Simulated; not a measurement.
# Simulated STM of 1T-NiI2, 3 layers, AA, part 3 of 5

Aim: Tersoff-Hamann images and vacuum spectra of 1T-NiI2, 3 layers, AA.

Plane-wave DFT, PBE-D4, built-in PAW (the session's first sound run).

So far. Step 2 (Relaxing the slab): The lattice constant a goes from 3.970 to 3.905 Å.

### Step 3. Band densities for the images (continued)

Level of this step: plane-wave DFT, PBE-D4, built-in PAW; Tersoff-Hamann images.

Spin polarisation of the vacuum states at 4 A against energy, zero at the Fermi level of the run, which the smearing sets inside the gap:

```csv
energy (eV),mean over the cell,over I (atom 9),over Ni (atom 8)
-2.90,-0.414,-0.303,-0.667
-2.70,-0.303,-0.267,-0.587
-2.50,-0.385,-0.530,-0.0956
-2.30,-0.325,-0.433,-0.132
-2.10,0.109,0.0420,0.202
-1.90,0.0210,-0.0200,0.0390
-1.70,0.472,0.441,0.491
-1.50,0.0294,-0.124,0.163
-1.30,-0.452,-0.515,-0.445
-1.10,-0.455,-0.464,-0.505
-0.90,0.806,0.846,0.796
-0.70,0.917,0.938,0.923
-0.50,0.539,0.527,0.566
-0.30,0.183,-0.133,0.0990
-0.10,0.980,-,-
0.10,-1,-1,-1
0.30,-0.939,-0.924,-0.940
0.50,-0.898,-0.900,-0.911
0.70,-0.931,-0.939,-0.926
0.90,-0.826,-0.681,-0.768
1.10,-,-,-
1.30,-,-,-
1.50,-,-,-
1.70,-,-,-
1.90,-,-,-
2.10,-,-,-
2.30,-,-,-
2.50,-,-,-
2.70,0.881,0.958,0.761
2.90,0.548,0.502,0.547
```

States from 0 to 2.8 eV. Table of planar mean of the window's density by height over the top atom:

```csv
height over the top atom (Å),planar mean of the window's density (e/Å³)
1.50,0.00347
1.75,0.00199
2.00,0.00112
2.25,6.3e-4
2.50,3.5e-4
2.75,1.9e-4
3.00,1.1e-4
3.25,5.9e-5
3.50,3.2e-5
3.75,1.8e-5
4.00,9.6e-6
4.25,5.2e-6
4.50,2.8e-6
4.75,1.5e-6
5.00,8.3e-7
5.25,4.5e-7
5.50,2.4e-7
5.75,1.3e-7
6.00,7.3e-8
6.25,4.0e-8
6.50,2.2e-8
6.75,1.2e-8
7.00,6.5e-9
```

Projected DOS per atom over height of the atomic layer and energy from the Fermi level. Layers: I Ni I I Ni I I Ni I from below.

Ten even steps from '0' (0.00 states/eV) to '9' (3.89 states/eV), each cell a mean:
```
010010010
010010010
000000000
000000000
000000000
000000000
000000000
000000000
151262151
000000000
101101101
233333332
291181192
191191191
282292282
272262272
444343444
322323223
232222232
242242242
312212213
213303312
```
Columns: height of the atomic layer (Å) from 8.5 to 24.0 (not evenly spaced); rows upwards: energy from the Fermi level (eV) from -4.97 to 3.92.

Spin density in the ca plane at fractional y = 0.000, with atoms of Ni within 0.2 Å of it.

Ten even steps from '0' (-3.3 e/Å³) to '9' (3.7 e/Å³), each cell a mean:
```
44444444444444444444444576444444444444443224
44444444444444444444444444444444444444444444
44444444444444444444444444444444444444444444
44444444444444444444444444444444444444444444
44444444444444444444444444444444444444444444
44444444444444444444444444444444444444444444
44444444444444444444444444444444444444444444
44444444444444444444444444444444444444444444
44444444444444444444444555444444444444444334
44444444444444444444444696444444444444443014
```
Columns run along c (16.0 Å, from fractional 0.04 to 0.53 of the cell), rows up along a (3.9 Å). Atoms in or near the plane, at fractional coordinates: Ni at (0.31, 0.00), Ni at (0.50, 0.00).

Band density in the ca plane at fractional y = 0.000, with atoms of Ni within 0.2 Å of it.

Ten steps, logarithmic in the rise over the least value, from '0' (0.0 Å⁻³) to '9' (3.6 Å⁻³), each cell a mean:
```
00000000000000000000002687300000000000026874
00000000000000000000001343100000000000012331
00000000000000000001100010001100000001000100
00000000000000000011110000011110000111110000
00000000000000000011211000112111000112110000
00000000000000000011111000111110000111110000
00000000000000000011110000011110000011100000
00000000000000000000000121000000000000001211
00000000000000000000002565200000000000014653
00000000000000000000003798310000000000026994
```
Columns run along c (16.0 Å, from fractional 0.04 to 0.53 of the cell), rows up along a (3.9 Å). Atoms in or near the plane, at fractional coordinates: Ni at (0.31, 0.00), Ni at (0.50, 0.00).

Band density in the ca plane at fractional y = 0.000, with atoms of Ni within 0.2 Å of it.

Ten steps, logarithmic in the rise over the least value, from '0' (0 Å⁻³) to '9' (11 Å⁻³), each cell a mean:
```
00000000000000000000013687310000000000026874
00000000000000000000001343100000000000012431
00000000000000000000000111000000000000000110
00000000000000000000100000000000000000000000
00000000000000000001110000011100000011100000
00000000000000000001110000001100000001100000
00000000000000000000000000000000000000000000
00000000000000000000000121100000000000001221
00000000000000000000002465200000000000014653
00000000000000000000014898410000000000037995
```
Columns run along c (16.0 Å, from fractional 0.04 to 0.53 of the cell), rows up along a (3.9 Å). Atoms in or near the plane, at fractional coordinates: Ni at (0.31, 0.00), Ni at (0.50, 0.00).

Over the biases and setpoints the corrugation runs from 0.12 to 0.60 Å.

### Step 4. Another functional: hamiltonian.xc = "r2scan"

This step: plane-wave DFT, r2SCAN, built-in PAW; Tersoff-Hamann images, but for the change named below.

The geometry is kept and the functional is r2SCAN; other changes against the main runs: but for the change named below files, cutoff 420 → 500 and no dispersion term, which doesn't act on the electrons.

The input, input.yaml:

```yaml
crystal:
  lattice:
    - [3.9046765168, 0.0, 0.0]
    - [-1.9523382584, 3.3815490571, 0.0]
    - [0.0, 0.0, 32.5382235525]
  atoms:
    - { symbol: I, position: [0.6666666667, 0.3333333333, 0.2612312251], spin: 0.22 }
    - { symbol: Ni, position: [0.0, 0.0, 0.3076835635], spin: 1.23 }
    - { symbol: I, position: [0.3333333333, 0.6666666667, 0.3539161678], spin: 0.21 }
    - { symbol: I, position: [0.6666666667, 0.3333333333, 0.4538786545], spin: -0.2 }
    - { symbol: Ni, position: [0.0, 0.0, 0.5], spin: -1.2 }
    - { symbol: I, position: [0.3333333333, 0.6666666667, 0.5461213455], spin: -0.2 }
    - { symbol: I, position: [0.6666666667, 0.3333333333, 0.6460838322], spin: 0.21 }
    - { symbol: Ni, position: [0.0, 0.0, 0.6923164365], spin: 1.23 }
    - { symbol: I, position: [0.3333333333, 0.6666666667, 0.7387687749], spin: 0.22 }
magnetization:
  spin_polarized: true
kpoints:
  mp_grid: { grid: [18, 18, 1] }
hamiltonian:
  xc: r2scan
scf:
  occupations: { method: fermi_dirac, width: 0.05 }
  convergence: { dr2_threshold: 1.0e-09 }
  n_extra_bands: 16
efield:
  axis: 3
  dipole_correction: true
  ramp_position: 0.97
  ramp_width: 0.06
output:
  band_densities: [{ e_range: [-2.0, 0] }, { e_range: [0, 2.0] }]
  write_potential: true
  write_density: true
  volumetric_format: npy
```

The run is started by

```console
$ dft run input.yaml --threads 4 --pin off --max-ram 12288MiB --backend cpu --events-out ev --progress --plain --runs-dir out
```

Numbers of over 12 decimals in the logs are rounded to 6 here.

What it wrote:

```text
[...]
Crystal: 9 atoms, lattice volume = 429.630 Å³
Basis set: ecut = 500 eV, 10853 PW (Γ), exchange–correlation on 120×120×960 points (64 copies of the dense FFT grid, shifted against one another)
Bands: 94, of which v1, the nominal top of the filled ones, is band 78 counted from 1 (77 counted from 0)
Symmetry: 6 space group operations
k-points: 37 of 324 (time reversal used)
[...]
Starting moments: Σ|m| = 4.92 μB on 9 of 9 sites
[...]
SCF iter   1: F=—  HF=-62700.214916 eV  |F-HF|=—  |Δ(HF+E_count)|=         —  Δρ=2.73e-2 (↑2.73e-2 ↓2.63e-2)  dr2=6.19e0  dr2_τ=2.53e-2  dr2_m=8.22e-1  M=1.975 μB ∫|m|=5.622 μB  β_m=1.00  ethr=3.10e-3  p=0.000 e·Å  D=7.47e-14 V/Å  ΔV_dip=-0.00 eV  dr2_dipole=1.07e-7  V_vac-E_F(+/−)=5.47/5.47 eV  ⟨swp⟩=10.1  Hψ=33355  notcnv=0  defer=228
[...]
SCF iter  21: F=-62706.890031 eV  HF=-62706.890031 eV  |F-HF|=1.60e-10  |Δ(HF+E_count)|=  1.82e-10  Δρ=9.27e-8 (↑8.27e-8 ↓9.27e-8)  dr2=1.03e-10  dr2_τ=1.35e-13  dr2_m=5.60e-12  M=2.000 μB ∫|m|=6.250 μB  ethr=1.00e-12  p=-0.000 e·Å  D=-9.40e-9 V/Å  ΔV_dip=0.00 eV  dr2_dipole=6.64e-15  V_vac-E_F(+/−)=5.15/5.15 eV  ⟨swp⟩=3.7  Hψ=16656  notcnv=0
SCF 1 converged in 21 iterations: F = -62706.890031 eV  dr2 = 1.03e-10
[...]
SCF converged after 21 iterations
[...]
Magnetization: 2.0000 μB (79.0000 up, 77.0000 down)
Absolute magnetization: 6.2528 μB (∫|ρ↑−ρ↓|, with the PAW one-centre terms)
[...]
Per-site moments (μB) at R_I (Å): [(0.189452, 1.119596), (1.390301, 1.117956), (0.182694, 1.117956), (-0.180393, 1.117128), (-1.375993, 1.117128), (-0.180393, 1.117128), (0.182694, 1.117956), (1.390301, 1.117956), (0.189452, 1.119596)]
Free energy (F): -62706.890031 eV
[...]
Internal energy: -62706.890028 eV  (E = F + TS)
E sigma→0 (E₀):  -62706.890030 eV
Entropy (-TS):   -0.000003 eV (-0.000 meV/atom)
Fermi energy:    3.085900 eV
Dipole field:    D = 0.000000 V/Å  (p = 0.000000 e·Å, saw-weighted, corrected)
Work function:   Φ+ = 5.1488 eV   Φ− = 5.1488 eV
[...]
--- Band table (eV; the first three rows and the last of 74) ---
  k-point 0 ↑: bands = [... 74 lower, 2.0647, 2.5303, 2.5303, 2.5397, 2.5397, 4.3039, 4.3039, 7.2774, ... 12 higher]
  k-point 1 ↑: bands = [... 74 lower, 2.0993, 2.4040, 2.4090, 2.5170, 2.5275, 4.2017, 4.2923, 7.4172, ... 12 higher]
  k-point 2 ↑: bands = [... 74 lower, 1.9356, 2.0562, 2.2433, 2.4817, 2.4946, 3.9955, 4.2636, 7.7016, ... 12 higher]
  k-point 36 ↓: bands = [... 74 lower, 1.1269, 1.7156, 1.7156, 3.8329, 3.8329, 3.8866, 3.8866, 6.4195, ... 12 higher]
--- Band densities, each state counted as filled ---
  window                                       electrons  max residual (eV)  cut levels
  e_range: [-2, 0]                   6.842593 + 6.234568             1.5e-6           0
  e_range: [0, 2]                    2.000000 + 4.000000             4.5e-4           0
```

Wall time 7.1 min (4 threads of Arm Neoverse V2, shared host); peak memory 4.6 GiB.

This step gave:

```yaml
total_moment: 2.000 μB
dipole_along_the_normal: 1.55e-7 e·Å
decay_constant_at_minus_2_v: 1.419 Å⁻¹
decay_constant_at_plus_2_v: 1.232 Å⁻¹
```

Tip height over the top atom over a1 and a2. Constant current at the density 1.764e-04 e/Å^3, sample bias -2 V.

Ten even steps from '0' (2.72 Å) to '9' (3.24 Å), each cell a mean:
```
001123345566677776665543221000
011234556677777777766543321000
122345667788888887766543321100
234456778889999888766543221111
345567788999999988766543221112
455678899999999988765543221223
456788999999999887765432222234
567788999999999877654432222234
567889999999998876544322122345
667889999999887765443211122345
677888999988877654432111123345
667788888887766543221111123345
667777777776655432210001123345
566667766665543321100001123345
555566555544332211000001122344
444555444433221110000001122334
333333333322211111111111122233
222222222222211111111111222222
111111111222222222222222221111
000011112223333444433332221110
000001122334445555444433221100
000012233445556665555443221000
```
Columns: a1 from 0 to 0.967; rows upwards: a2 from 0 to 0.967.

Tip height over the top atom over a1 and a2. Constant current at the density 1.936e-04 e/Å^3, sample bias -2 V, tip polarisation 0.4 along the up spin.

Ten even steps from '_' (2.72 Å) to '@' (3.24 Å), each cell a mean:
```
____....::----==++++******########******++++==--::::..______
__....::--==++++****##################****++==----::..______
..::::--==++****####%%%%%%%%%%%%%%####****++==----::....____
::--====++**####%%%%%%@@@@@@@@%%%%%%##****++==--::::........
--==++++**####%%%%@@@@@@@@@@@@@@%%%%##****++==--::::......::
==++++**##%%%%@@@@@@@@@@@@@@@@@@%%%%##**++++==--::::..::::--
==++**##%%%%@@@@@@@@@@@@@@@@@@%%%%####**++==--::::..::::----
++**####%%%%@@@@@@@@@@@@@@@@@@%%####**++==----::::..::::--==
++**##%%%%@@@@@@@@@@@@@@@@@@%%%%##**++====--::....::::--==++
****##%%%%@@@@@@@@@@@@@@%%%%####**++====--::......::::--==++
****##%%%%%%@@@@@@@@%%%%%%####**++====--::........::::--==++
****####%%%%%%%%%%%%%%####****++==--::::..____....::----==++
++**##################****++====--::....________..::----==++
++********####********++++==----::..____________..::::--==++
++++++++****++++++++====----::....______________..::::--====
======++++++========----::::....______________....::::------
--------------------::::::........________........::::::::--
::::::::::::::::::::::..............................::::::::
....................::::::::::::::::::::::::::::::..........
________........::::::------------------------::::::......__
__________....::::----========++++++========----::::....____
________..::::----====++++++******++++++++====--::::..______
```
Columns: a1 from 0 to 0.967; rows upwards: a2 from 0 to 0.967.

Tip height over the top atom over a1 and a2. Constant current at the density 7.154e-05 e/Å^3, sample bias +2 V.

Values in Å, 12 rows by 16 columns, each cell a mean:
```
2.87 2.90 2.94 2.98 3.02 3.04 3.06 3.07 3.07 3.06 3.03 3.00 2.96 2.92 2.88 2.87
2.91 2.95 3.00 3.04 3.08 3.10 3.11 3.12 3.11 3.08 3.05 3.01 2.96 2.92 2.89 2.89
2.96 3.01 3.06 3.10 3.12 3.14 3.15 3.14 3.12 3.09 3.05 3.00 2.95 2.92 2.90 2.92
3.00 3.05 3.09 3.13 3.15 3.16 3.16 3.14 3.12 3.08 3.03 2.98 2.94 2.91 2.92 2.95
3.03 3.08 3.12 3.14 3.16 3.16 3.15 3.12 3.09 3.04 2.99 2.95 2.91 2.91 2.94 2.98
3.04 3.08 3.11 3.13 3.14 3.13 3.11 3.08 3.04 2.99 2.94 2.91 2.89 2.91 2.95 2.99
3.04 3.07 3.09 3.10 3.10 3.08 3.06 3.02 2.98 2.93 2.89 2.87 2.88 2.91 2.95 3.00
3.02 3.04 3.05 3.05 3.04 3.02 2.99 2.96 2.92 2.88 2.86 2.86 2.88 2.91 2.95 2.98
2.98 2.99 2.99 2.99 2.98 2.96 2.93 2.91 2.88 2.87 2.86 2.87 2.88 2.91 2.93 2.96
2.93 2.93 2.93 2.93 2.92 2.92 2.91 2.90 2.90 2.90 2.90 2.90 2.90 2.91 2.92 2.92
2.88 2.88 2.89 2.90 2.91 2.93 2.94 2.95 2.95 2.95 2.95 2.94 2.93 2.91 2.90 2.89
2.86 2.87 2.89 2.92 2.95 2.98 3.00 3.01 3.01 3.01 3.00 2.97 2.95 2.92 2.89 2.87
```
Columns: a1 from 0 to 0.967; rows upwards: a2 from 0 to 0.967.

Tip height over the top atom over a1 and a2. Constant current at the density 4.423e-05 e/Å^3, sample bias +2 V, tip polarisation 0.4 along the up spin.

Ten even steps from '0' (2.85 Å) to '9' (3.17 Å), each cell a mean:
```
000122344556666666655433211000
011233455667777777665443211000
112344566778888877765543211000
223456678888998887765543211111
234566788999999887765443211112
345677889999999887765432211122
456678899999999887654432211223
456788999999998876654322112234
567788999999988766543221112234
567788999999887665432211112334
567788899888776654321111112344
566778888877665433211000112344
566777777766554322100000112344
556666666655433211000000112334
445555555443322110000000112234
344444444332211100000000112233
333333332222111100000011112222
222222222111111111111111111122
111111111111222222222221111111
000001111222233333333222211110
000001122233444444443332211100
000011223344555555544433211000
```
Columns: a1 from 0 to 0.967; rows upwards: a2 from 0 to 0.967.

Site moment by atom:

```csv
atom,site moment (μB)
I1,0.19
Ni2,1.39
I3,0.18
I4,-0.18
Ni5,-1.38
I6,-0.18
I7,0.18
Ni8,1.39
I9,0.19
```

The gap is 1.14 eV.

(Part 3 of 5 ends here.)

[Logs are printed without paths, hosts, clocks, repeated set-up lines and the standing remarks that a program may print on its own settings, such as how far it seeks lower states.]

[Hosts, paths, dates, database ids (printed as entryN), source tags and the programs' standing remarks are cut or masked in the printed files.]
